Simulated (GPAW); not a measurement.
**STM contrast on 2H-VOSe monolayer**

Wanted: filled- and empty-state images of 2H-VOSe monolayer, with its work function.

Calculated with GPAW 26.7.0; GPAW, PAW setups; layer in a repeated cell with vacuum, relaxation of atoms and in-plane cell, in the first sound run; inputs show where later runs differ.

## Step 1: The structure

The cell holds 3 atoms: 1 Se, 1 V and 1 O. Its edges and angles: a = 3.073 Å, b = 3.073 Å, c = 20.938 Å, α = 90.0°, β = 90.0°, γ = 120.0°. Vacuum lies along c.

## Step 2: Relaxing the atoms

The atoms are relaxed first, since the surface dipole, and with it the work function, follows the positions of the outer layers.

Contents of run.py:

```python
import json
import numpy as np
from ase import Atoms
from ase.filters import FrechetCellFilter
from ase.optimize import BFGS
from gpaw import GPAW, PW

slab = Atoms(
    ['Se', 'V', 'O'],
    positions=[
        [-0.00000, 1.77403, 9.00000],
        [0.00000, 0.00000, 10.89663],
        [-0.00000, 1.77403, 11.93781]],
    cell=[[3.07271, 0.0, 0.0], [-1.53636, 2.66105, 0.0], [0.0, 0.0, 20.9378]],
    pbc=[True, True, True],
    magmoms=[0.0, 1.0, 0.0])

slab.calc = GPAW(mode=PW(600), xc='PBE', kpts={'size': (12, 12, 1), 'gamma': True},
                 occupations={'name': 'fermi-dirac', 'width': 0.05}, nbands='160%',
                 convergence={'density': 1e-05}, maxiter=200,
                 symmetry={'tolerance': 1e-3}, txt='slab.txt')
result = {}
# The in-plane cell is free; stress needs a cell that repeats along all three vectors
path = []
opt = BFGS(FrechetCellFilter(slab, mask=[1, 1, 0, 0, 0, 1]), maxstep=0.2)
opt.attach(lambda: path.append((slab.get_potential_energy(), slab.positions.tolist(), slab.get_forces().tolist())))
result['relaxed'] = bool(opt.run(fmax=0.02, steps=45))
result['path'] = path
result['cell'] = slab.cell.tolist()
print('in-plane lattice', slab.cell.cellpar().round(4)[[0, 1, 5]])
energy = slab.get_potential_energy()
fermi = slab.calc.get_fermi_level()
v = slab.calc.get_electrostatic_potential().mean((0, 1)) - fermi
n = slab.calc.get_pseudo_density().mean((0, 1))
L = slab.cell[2, 2]
z = np.arange(len(v)) * L / len(v)
low, high = slab.positions[:, 2].min(), slab.positions[:, 2].max()
below, above = np.interp([low - 6.8, high + 6.8], z, v)
slopes = [np.interp(x, z, np.gradient(v, z)) for x in (low - 6.8, high + 6.8)]
eps = np.array([[slab.calc.get_eigenvalues(k, s) for k in range(len(slab.calc.get_ibz_k_points()))]
                for s in range(slab.calc.get_number_of_spins())]) - fermi
top, bottom = eps[eps < 0].max(), eps[eps > 0].min()
dipole = slab.get_dipole_moment()[2]
print(f'energy {energy:.4f} eV, Fermi level {fermi:.4f} eV, dipole {dipole:.5f} e A')
print(f'potential 6.8 A off the faces, from the Fermi level: lower {below:.4f} eV, upper {above:.4f} eV')
print(f'slope of the potential there: lower {slopes[0]:.5f}, upper {slopes[1]:.5f} eV/A')
print(f'nearest levels on the mesh: {top:.4f} and {bottom:.4f} eV')
print('magnetic moment', round(slab.get_magnetic_moment(), 3))
result.update(energy=energy, fermi=fermi, dipole=dipole, below=below, above=above, slopes=slopes, edges=[top, bottom],
              z=z.tolist(), v=v.tolist(), n=n.tolist(), positions=slab.positions.tolist(),
              forces=slab.get_forces(apply_constraint=False).tolist(), moments=slab.get_magnetic_moments().tolist())
json.dump(result, open('result.json', 'w'))
```

Run with:

```
> OMP_NUM_THREADS=1 OPENBLAS_NUM_THREADS=1 python run.py
```

Log:

```text
Step          Energy          fmax
BFGS:    0      -20.806303        2.094717
BFGS:    1      -20.913804        1.607636
BFGS:    2      -21.037714        0.649396
BFGS:    3      -21.055126        0.280857
BFGS:    4      -21.057042        0.155105
BFGS:    5      -21.057945        0.024185
BFGS:    6      -21.058067        0.020879
BFGS:    7      -21.058904        0.008809
in-plane lattice [  3.0211   3.0211 120.    ]
energy -21.0510 eV, Fermi level -1.9147 eV, dipole -0.06832 e A
potential 6.8 A off the faces, from the Fermi level: lower 5.1143 eV, upper 5.4596 eV
slope of the potential there: lower -0.07473, upper -0.07458 eV/A
nearest levels on the mesh: -0.0088 and 0.0593 eV
magnetic moment 0.687
```

Wall time 13 min (1 thread of Arm Neoverse V1, shared host); peak memory 0.43 GiB.

Numbers from this step:

- dipole along the normal: -0.06832 e·Å
- levels nearest the Fermi level on the mesh: -0.008796, 0.05928 eV from the Fermi level
- site moments: -0.03368, 0.5750, 0.03622 μB
- sum of the site moments: 0.5776 μB

Electrostatic potential energy of an electron (without an applied field's), less the Fermi level, planar mean against z:

```csv
z (Å),"electrostatic potential energy of an electron (without an applied field's), less the Fermi level, planar mean (eV)"
0.0,5.29
0.5,5.25
1.0,5.21
1.5,5.17
2.0,5.14
2.5,5.10
3.0,5.06
3.5,5.03
4.0,4.99
4.5,4.95
5.0,4.91
5.5,4.87
6.0,4.83
6.5,4.78
7.0,4.65
7.5,4.22
8.0,2.35
8.5,-5.46
9.0,-24.2
9.5,-13.7
10.0,-3.98
10.5,-10.7
11.0,-16.7
11.5,-11.0
12.0,-7.70
12.5,3.57
13.0,5.51
13.5,5.78
14.0,5.79
14.5,5.76
15.0,5.73
15.5,5.69
16.0,5.65
16.5,5.62
17.0,5.58
17.5,5.54
18.0,5.51
18.5,5.47
19.0,5.43
19.5,5.39
20.0,5.36
20.5,5.32
```

The pseudo valence density, planar mean oscillates, so the rows of the table below give means over windows of 1 Å about each position, cut where the curve ends. Its maxima inside the range that stand out by 2 % of the span (Å: e/Å³): 8.7: 0.452, 9.6: 0.508, 11.0: 1.88, 11.7: 0.970. Its minima: 9.1: 0.237, 10.1: 0.368, 11.5: 0.917.

Pseudo valence density, planar mean against z; means over each step:

```csv
z (Å),"pseudo valence density, planar mean (e/Å³)"
5,1.9e-5
6,4.0e-4
7,0.00833
8,0.149
9,0.373
10,0.476
11,1.40
12,0.702
13,0.0516
14,0.00125
15,3.6e-5
```

Site moment by atom:

```csv
atom,site moment (μB)
Se1,-0.034
V2,0.575
O3,0.036
```

The relaxation lowered the energy of the cell by 0.252 eV (energies extrapolated to zero smearing; the optimiser's log prints free energies). The largest force left on a free atom is 0.0088 eV/Å.

## Step 3: The slab's potential

The work function is the vacuum plateau of the electrostatic potential less the Fermi level; a dipole layer lets the two faces have plateaus of their own.

This step: GPAW, PAW setups; slab in vacuum (GPAW 26.7.0).

The cell differs from the one that the last finished run ended in (c 20.938 → 20.714 Å).

Contents of run.py:

```python
import json
import numpy as np
from ase import Atoms
from ase.dft.stm import STM
from gpaw import GPAW, PW

slab = Atoms(
    ['Se', 'V', 'O'],
    positions=[
        [-0.00000, 1.74423, 9.00000],
        [0.00000, -0.00000, 10.79602],
        [-0.00000, 1.74423, 11.71378]],
    cell=[[3.0211, -0.0, 0.0], [-1.51056, 2.61636, 0.0], [0.0, 0.0, 20.7138]],
    pbc=[True, True, False],
    magmoms=[0.0, 1.0, 0.0])

slab.calc = GPAW(mode=PW(500), xc='PBE', kpts={'size': (12, 12, 1), 'gamma': True},
                 occupations={'name': 'fermi-dirac', 'width': 0.05}, nbands='160%',
                 convergence={'density': 1e-05}, maxiter=200,
                 poissonsolver={'dipolelayer': 'xy'},
                 symmetry={'tolerance': 1e-3}, txt='slab.txt')
result = {}
energy = slab.get_potential_energy()
fermi = slab.calc.get_fermi_level()
v = slab.calc.get_electrostatic_potential().mean((0, 1)) - fermi
n = slab.calc.get_pseudo_density().mean((0, 1))
L = slab.cell[2, 2]
z = np.arange(len(v)) * L / len(v)
low, high = slab.positions[:, 2].min(), slab.positions[:, 2].max()
below, above = np.interp([low - 6.8, high + 6.8], z, v)
slopes = [np.interp(x, z, np.gradient(v, z)) for x in (low - 6.8, high + 6.8)]
eps = np.array([[slab.calc.get_eigenvalues(k, s) for k in range(len(slab.calc.get_ibz_k_points()))]
                for s in range(slab.calc.get_number_of_spins())]) - fermi
top, bottom = eps[eps < 0].max(), eps[eps > 0].min()
dipole = slab.get_dipole_moment()[2]
print(f'energy {energy:.4f} eV, Fermi level {fermi:.4f} eV, dipole {dipole:.5f} e A')
print(f'potential 6.8 A off the faces, from the Fermi level: lower {below:.4f} eV, upper {above:.4f} eV')
print(f'slope of the potential there: lower {slopes[0]:.5f}, upper {slopes[1]:.5f} eV/A')
print(f'nearest levels on the mesh: {top:.4f} and {bottom:.4f} eV')
print('magnetic moment', round(slab.get_magnetic_moment(), 3))
result.update(energy=energy, fermi=fermi, dipole=dipole, below=below, above=above, slopes=slopes, edges=[top, bottom],
              z=z.tolist(), v=v.tolist(), n=n.tolist(), positions=slab.positions.tolist(),
              forces=slab.get_forces(apply_constraint=False).tolist(), moments=slab.get_magnetic_moments().tolist())

# Images need the states of the whole zone, up to time reversal
slab.calc = slab.calc.fixed_density(symmetry={'point_group': False}, txt='states.txt', nbands='220%',
                                    convergence={'bands': 'CBM+0.8'})
stm = STM(slab)
result['stm'] = []
for bias in [-0.5, 0.5]:
    height = high + 3.0
    current = stm.get_averaged_current(bias, height)
    x, y, h = stm.scan(bias, current)
    i, f = divmod(height / L * stm.ldos.shape[2], 1)
    I = abs((1 - f) * stm.ldos[:, :, int(i)] + f * stm.ldos[:, :, int(i) + 1])
    print(f'bias {bias} V: mean current at 3.0 A {current:.4e}, corrugation {np.ptp(h):.4f} A')
    result['stm'].append(dict(bias=bias, current=current, h=(h - high).tolist(), I=I.tolist()))
json.dump(result, open('result.json', 'w'))
```

Log:

```text
energy -20.7062 eV, Fermi level -1.8935 eV, dipole -0.05358 e A
potential 6.8 A off the faces, from the Fermi level: lower 4.6974 eV, upper 5.9199 eV
slope of the potential there: lower -0.00093, upper 0.00058 eV/A
nearest levels on the mesh: -0.0106 and 0.0588 eV
magnetic moment 0.683
bias -0.5 V: mean current at 3.0 A 2.4739e-06, corrugation 0.3363 A
bias 0.5 V: mean current at 3.0 A 4.9253e-06, corrugation 0.2701 A
```

Wall time 4.2 min (1 thread); peak memory 0.67 GiB.

Numbers from this step:

```yaml
dipole_along_the_normal: -0.05358 e·Å
levels_nearest_the_fermi_level_on_the_mesh: -0.01056, 0.05884 eV from the Fermi level
upper_work_function: 5.920 eV
lower_work_function: 4.697 eV
site_moments: -0.03329, 0.5716, 0.03617 μB
corrugation_minus_0p5: 0.3363 Å
corrugation_0p5: 0.2701 Å
sum_of_the_site_moments: 0.5745 μB
```

Electrostatic potential energy of an electron (without an applied field's), less the Fermi level, planar mean against z:

```csv
z (Å),"electrostatic potential energy of an electron (without an applied field's), less the Fermi level, planar mean (eV)"
0.0,5.31
0.5,4.70
1.0,4.70
1.5,4.70
2.0,4.70
2.5,4.70
3.0,4.70
3.5,4.70
4.0,4.70
4.5,4.70
5.0,4.70
5.5,4.69
6.0,4.69
6.5,4.66
7.0,4.54
7.5,3.98
8.0,1.41
8.5,-8.91
9.0,-25.6
9.5,-9.87
10.0,-4.30
10.5,-13.2
11.0,-15.4
11.5,-11.7
12.0,-3.97
12.5,4.36
13.0,5.67
13.5,5.88
14.0,5.91
14.5,5.92
15.0,5.92
15.5,5.92
16.0,5.92
16.5,5.92
17.0,5.92
17.5,5.92
18.0,5.92
18.5,5.92
19.0,5.92
19.5,5.92
20.0,5.92
20.5,5.67
```

The pseudo valence density, planar mean oscillates, so the rows of the table below give means over windows of 1 Å about each position, cut where the curve ends. Its maxima inside the range that stand out by 2 % of the span (Å: e/Å³): 8.6: 0.451, 9.4: 0.511, 10.7: 1.88. Its minima: 9.0: 0.237, 10.0: 0.366.

Table of pseudo valence density, planar mean by z; means over each step:

```csv
z (Å),"pseudo valence density, planar mean (e/Å³)"
5,2.8e-5
6,5.7e-4
7,0.0120
8,0.188
9,0.383
10,0.539
11,1.39
12,0.618
13,0.0335
14,8.4e-4
15,2.6e-5
```

Tip height over the top atom over a1 and a2. Sample bias -0.5 V, constant current at the mean current 3.0 Å over the top atom.

Values in Å, 16 rows by 16 columns:
```
2.83 2.91 2.94 2.95 3.00 3.07 3.08 3.06 3.06 3.08 3.07 3.00 2.95 2.94 2.91 2.83
2.90 2.94 2.96 2.99 3.06 3.10 3.10 3.09 3.10 3.10 3.06 2.99 2.96 2.94 2.90 2.86
2.92 2.95 2.99 3.04 3.09 3.12 3.11 3.11 3.12 3.09 3.04 2.99 2.95 2.92 2.90 2.90
2.94 3.00 3.06 3.09 3.12 3.12 3.12 3.12 3.12 3.09 3.06 3.00 2.94 2.91 2.91 2.91
3.01 3.07 3.10 3.12 3.12 3.13 3.13 3.12 3.12 3.10 3.07 3.01 2.96 2.94 2.94 2.96
3.04 3.08 3.10 3.11 3.12 3.13 3.12 3.11 3.10 3.08 3.04 3.00 2.97 2.95 2.97 3.00
3.06 3.06 3.09 3.11 3.12 3.12 3.11 3.09 3.06 3.06 3.03 2.99 2.96 2.96 2.99 3.03
3.05 3.06 3.10 3.12 3.12 3.12 3.10 3.06 3.05 3.06 3.03 2.97 2.95 2.97 3.03 3.06
3.06 3.08 3.10 3.09 3.09 3.10 3.08 3.06 3.06 3.07 3.01 2.96 2.96 3.01 3.07 3.06
3.04 3.07 3.06 3.04 3.06 3.07 3.04 3.03 3.03 3.01 2.97 2.96 2.97 3.01 3.03 3.03
3.01 3.00 2.99 2.99 3.00 3.01 3.00 2.99 2.97 2.96 2.96 2.96 2.96 2.97 2.99 3.00
2.94 2.95 2.96 2.95 2.94 2.96 2.97 2.96 2.95 2.96 2.97 2.96 2.95 2.96 2.97 2.96
2.92 2.94 2.94 2.92 2.91 2.94 2.95 2.96 2.97 3.01 3.01 2.97 2.96 2.95 2.94 2.91
2.90 2.91 2.90 2.90 2.91 2.94 2.97 2.99 3.03 3.07 3.03 2.99 2.97 2.94 2.91 2.90
2.83 2.83 2.86 2.90 2.91 2.96 3.00 3.03 3.06 3.06 3.03 3.00 2.96 2.91 2.90 2.86
2.79 2.83 2.90 2.92 2.94 3.01 3.04 3.06 3.05 3.06 3.04 3.01 2.94 2.92 2.90 2.83
```
Columns: a1 from 0 to 0.938; rows upwards: a2 from 0 to 0.938.

Local density of states summed over the bias window over a1 and a2. Sample bias -0.5 V, constant height 3.0 Å over the top atom.

Ten even steps from '_' (1.18 × 1e-6 arbitrary) to '@' (3.44 × 1e-6 arbitrary):
```
__::--==++############++==--::__
::--==++##%%%%%%%%%%##++==--::..
::==++**%%@@@@@@@@%%**++==::::::
==++##%%@@@@@@@@@@%%##++==--::--
++##%%@@@@@@@@@@@@%%##++==----==
####%%@@@@@@@@@@%%####++==--==++
####%%@@@@@@@@%%####**++----++**
####%%@@@@@@%%######**==--==**##
####%%%%%%%%########++====++####
######**######****++======++****
++++++++++++++++============++++
==============----======----====
::----::--------==++++==--------
::::::::::--==++**##**++==--::::
____..::--==++**####**++==--::..
____::::==++##########++==::::__
```
Columns: a1 from 0 to 0.938; rows upwards: a2 from 0 to 0.938.

Tip height over the top atom over a1 and a2. Sample bias 0.5 V, constant current at the mean current 3.0 Å over the top atom.

Values in Å, 16 rows by 16 columns:
```
2.86 2.93 2.96 2.97 3.01 3.05 3.06 3.05 3.05 3.06 3.05 3.01 2.97 2.96 2.93 2.86
2.94 2.96 2.98 3.01 3.05 3.07 3.06 3.05 3.06 3.07 3.05 3.01 2.98 2.96 2.94 2.92
2.95 2.97 3.01 3.04 3.06 3.08 3.07 3.07 3.08 3.06 3.04 3.01 2.97 2.95 2.94 2.94
2.96 3.01 3.05 3.06 3.08 3.09 3.09 3.09 3.08 3.06 3.05 3.01 2.96 2.95 2.94 2.95
3.00 3.05 3.07 3.08 3.09 3.10 3.10 3.09 3.08 3.07 3.05 3.00 2.97 2.96 2.96 2.97
3.03 3.06 3.06 3.07 3.09 3.10 3.09 3.07 3.06 3.06 3.03 3.00 2.97 2.96 2.97 3.00
3.05 3.05 3.05 3.07 3.09 3.09 3.07 3.05 3.05 3.05 3.02 2.99 2.97 2.97 2.99 3.02
3.05 3.05 3.06 3.08 3.08 3.08 3.06 3.05 3.05 3.05 3.02 2.98 2.97 2.98 3.02 3.05
3.05 3.06 3.07 3.06 3.06 3.07 3.06 3.05 3.05 3.05 3.01 2.97 2.97 3.01 3.05 3.05
3.03 3.05 3.05 3.04 3.05 3.05 3.03 3.02 3.02 3.01 2.97 2.95 2.97 3.01 3.02 3.02
3.00 3.01 3.01 3.01 3.01 3.00 3.00 2.99 2.98 2.97 2.95 2.95 2.97 2.98 2.99 3.00
2.96 2.97 2.98 2.97 2.96 2.97 2.97 2.97 2.97 2.97 2.97 2.97 2.97 2.97 2.97 2.97
2.95 2.96 2.96 2.95 2.95 2.96 2.96 2.97 2.98 3.01 3.01 2.98 2.97 2.96 2.96 2.95
2.94 2.93 2.94 2.94 2.94 2.96 2.97 2.99 3.02 3.05 3.02 2.99 2.97 2.96 2.94 2.94
2.86 2.86 2.92 2.94 2.95 2.97 3.00 3.02 3.05 3.05 3.02 3.00 2.97 2.95 2.94 2.92
2.83 2.86 2.94 2.95 2.96 3.00 3.03 3.05 3.05 3.05 3.03 3.00 2.96 2.95 2.94 2.86
```
Columns: a1 from 0 to 0.938; rows upwards: a2 from 0 to 0.938.

Local density of states summed over the bias window over a1 and a2. Sample bias 0.5 V, constant height 3.0 Å over the top atom.

Values in units of 1e-6 arbitrary, 16 rows by 16 columns:
```
3.4 3.9 4.3 4.6 5.0 5.4 5.6 5.6 5.6 5.6 5.4 5.0 4.6 4.3 3.9 3.4
3.9 4.3 4.7 5.1 5.5 5.6 5.6 5.6 5.6 5.6 5.5 5.1 4.7 4.3 3.9 3.8
4.2 4.6 5.1 5.5 5.7 5.8 5.8 5.8 5.8 5.7 5.5 5.1 4.6 4.2 4.0 4.0
4.5 5.0 5.5 5.7 5.9 6.0 6.1 6.0 5.9 5.7 5.5 5.0 4.5 4.1 4.0 4.1
5.0 5.4 5.6 5.8 6.0 6.3 6.3 6.0 5.8 5.6 5.4 5.0 4.5 4.2 4.2 4.5
5.3 5.5 5.6 5.8 6.1 6.3 6.1 5.8 5.6 5.5 5.3 4.9 4.4 4.2 4.4 4.9
5.5 5.6 5.6 5.8 6.0 6.0 5.8 5.6 5.6 5.5 5.2 4.8 4.3 4.3 4.8 5.2
5.5 5.6 5.6 5.8 5.9 5.8 5.6 5.6 5.5 5.5 5.2 4.6 4.3 4.6 5.2 5.5
5.5 5.6 5.6 5.7 5.7 5.6 5.5 5.5 5.5 5.4 5.0 4.5 4.5 5.0 5.4 5.5
5.3 5.4 5.5 5.5 5.5 5.4 5.3 5.2 5.2 5.0 4.5 4.2 4.5 5.0 5.2 5.2
5.0 5.0 5.1 5.1 5.0 5.0 4.9 4.8 4.6 4.5 4.2 4.2 4.5 4.6 4.8 4.9
4.5 4.6 4.7 4.6 4.5 4.5 4.4 4.3 4.3 4.5 4.5 4.5 4.3 4.3 4.4 4.5
4.2 4.3 4.3 4.2 4.1 4.2 4.2 4.3 4.6 5.0 5.0 4.6 4.3 4.2 4.2 4.1
3.9 3.9 3.9 4.0 4.0 4.2 4.4 4.8 5.2 5.4 5.2 4.8 4.4 4.2 4.0 4.0
3.4 3.4 3.8 4.0 4.1 4.5 4.9 5.2 5.5 5.5 5.2 4.9 4.5 4.1 4.0 3.8
3.0 3.4 3.9 4.2 4.5 5.0 5.3 5.5 5.5 5.5 5.3 5.0 4.5 4.2 3.9 3.4
```
Columns: a1 from 0 to 0.938; rows upwards: a2 from 0 to 0.938.

The potential is flat to 9.3e-4 eV/Å where it is read, so the vacuum is wide enough.

## Step 4: A changed run

One more run, with changed settings.

run.py, as its differences from that of step 3:

```diff
@@ -3,4 +3,4 @@
 from ase import Atoms
-from ase.dft.stm import STM
 from gpaw import GPAW, PW
+from gpaw.external import ConstantElectricField
 
@@ -13,3 +13,3 @@
     cell=[[3.0211, -0.0, 0.0], [-1.51056, 2.61636, 0.0], [0.0, 0.0, 20.7138]],
-    pbc=[True, True, False],
+    pbc=[True, True, True],
     magmoms=[0.0, 1.0, 0.0])
@@ -18,4 +18,4 @@
                  occupations={'name': 'fermi-dirac', 'width': 0.05}, nbands='160%',
-                 convergence={'density': 1e-05}, maxiter=200,
-                 poissonsolver={'dipolelayer': 'xy'},
+                 convergence={'density': 1e-05}, maxiter=100,
+                 external=ConstantElectricField(0.1, [0, 0, 1]),
                  symmetry={'tolerance': 1e-3}, txt='slab.txt')
@@ -43,16 +43,2 @@
               forces=slab.get_forces(apply_constraint=False).tolist(), moments=slab.get_magnetic_moments().tolist())
-
-# Images need the states of the whole zone, up to time reversal
-slab.calc = slab.calc.fixed_density(symmetry={'point_group': False}, txt='states.txt', nbands='220%',
-                                    convergence={'bands': 'CBM+0.8'})
-stm = STM(slab)
-result['stm'] = []
-for bias in [-0.5, 0.5]:
-    height = high + 3.0
-    current = stm.get_averaged_current(bias, height)
-    x, y, h = stm.scan(bias, current)
-    i, f = divmod(height / L * stm.ldos.shape[2], 1)
-    I = abs((1 - f) * stm.ldos[:, :, int(i)] + f * stm.ldos[:, :, int(i) + 1])
-    print(f'bias {bias} V: mean current at 3.0 A {current:.4e}, corrugation {np.ptp(h):.4f} A')
-    result['stm'].append(dict(bias=bias, current=current, h=(h - high).tolist(), I=I.tolist()))
 json.dump(result, open('result.json', 'w'))
```

Log:

```text
energy -20.7026 eV, Fermi level -1.9061 eV, dipole -0.04319 e A
potential 6.8 A off the faces, from the Fermi level: lower 5.2196 eV, upper 5.4304 eV
slope of the potential there: lower -0.04868, upper -0.04713 eV/A
nearest levels on the mesh: -0.0112 and 0.0591 eV
magnetic moment 0.682
```

Wall time 4.2 min (1 thread); peak memory 0.49 GiB.

The run finished. A setting was moved off its sound value on purpose, so it serves as a test and not as the result.

The fault put into the input: a field without a dipole layer in a repeating cell (field = 0.1, dipole = false and pbc_z = true).

The two runs compared:

```csv
quantity,this run,sound run,difference
dipole along the normal (e·Å),-0.043189,-0.053577,0.0104
sum of the site moments (μB),0.57370,0.57450,-7.9e-4
```

One result that differs is the dipole along the normal, -0.0432 e·Å against -0.0536 e·Å.

## Step 5: Outcome

```
work function, upper and lower face : 5.920 and 4.697 eV
dipole along the normal             : -0.0536 e Å
corrugation at -0.5 V               : 0.336 Å
corrugation at 0.5 V                : 0.270 Å as printed, 0.21 Å or less without short-wave noise
```

At 0.5 V GPAW's map carries short-wave noise, which can't be real at this height: without waves under 1.5 Å it spans 0.21 Å against 0.27 Å printed. The reading below uses the filtered value, which may still be too high. The corrugation at constant current is largest at -0.5 V, where the tip height varies by 0.34 Å over the cell. Negative sample bias images filled states, positive bias empty ones. The two faces differ by 1.2 eV, the step that the slab's dipole makes (e p/(ε0 A) gives 1.2 eV), so the dipole layer is needed. The images are of Tersoff-Hamann type: an s-wave tip, no tip-sample forces, heights closer than in a microscope. The relaxation of atoms and cell ran in a fully periodic cell without the dipole layer, so the atoms of this polar layer felt a small spurious field. One magnetic start was tried; another order may lie lower. The layer's cell and atoms come from the relaxation; spin-orbit coupling and temperature are left out.

[Logs are printed without paths, hosts, clocks, repeated set-up lines and the standing remarks that a program may print on its own settings, such as how far it seeks lower states.]

[Hosts, paths, dates, database ids (printed as entryN), source tags and the programs' standing remarks are cut or masked in the printed files.]
